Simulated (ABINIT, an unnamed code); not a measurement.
Planning a run of ABINIT 10.8.3 on AlGaP2 (zincblende [001] superlattice) (P-4m2). The input:

The structure was built from a prototype and need not be the compound's stable phase.

```
acell 3*1.0 Angstrom
rprim 
  3.831797478269 -0.000000000000 -0.000000000000
  -0.000000000000 3.831797478269 0.000000000000
  -0.000000000000 0.000000000000 5.404841216857
ntypat 3
znucl 31 15 13
natom 4
typat 1 2 3 2
xred 
  0.000000000000 0.000000000000 0.125000000000
  0.500000000000 0.000000000000 0.374249172141
  0.500000000000 0.500000000000 0.625000000000
  0.000000000000 0.500000000000 0.875750827859
pp_dirpath "pseudos"
pseudos "Ga.upf, P.upf, Al.upf"
ecut 45
ngkpt 4 4 4
nshiftk 1
shiftk 0 0 0
kptopt 1
chksymbreak 0
istwfk *1
occopt 1
irdwfk 1
optdriver 3
nband 289
ecuteps 10
inclvkb 2
awtr 1
symchi 1
indata_prefix "in"
outdata_prefix "out"
tmpdata_prefix "tmp"
```

```sh
OMP_NUM_THREADS=1 mpirun -n 4 abinit run.abi > log
```

Q: Estimate wall time and host memory on 4 MPI ranks of Arm Neoverse V2, shared host.

It took 27 min; on shared hardware allow 13 min to 53 min. Peak host memory was 7.1 GiB.

[Paths, hosts, dates, memory and timing lines, banners, echoed tables and standing remarks are left out of the program output.]

[Logs are printed without paths, hosts, clocks, repeated set-up lines and the standing remarks that a program may print on its own settings, such as how far it seeks lower states.]

[Runs of the session that timed out or met a known fault of the program may be left out.]

[Hosts, paths, dates, database ids (printed as entryN), source tags and the programs' standing remarks are cut or masked in the printed files.]

[G0W0 gaps are taken among the corrected bands and points alone; a level outside them can change the order at an edge.]

[Where the unnamed code stands beside ABINIT at settings called matched, ABINIT's density can come from a denser mesh and the files from another edition; pairs whose starting gaps differed by over 0.03 eV were left out, so agreement reads better than it is.]
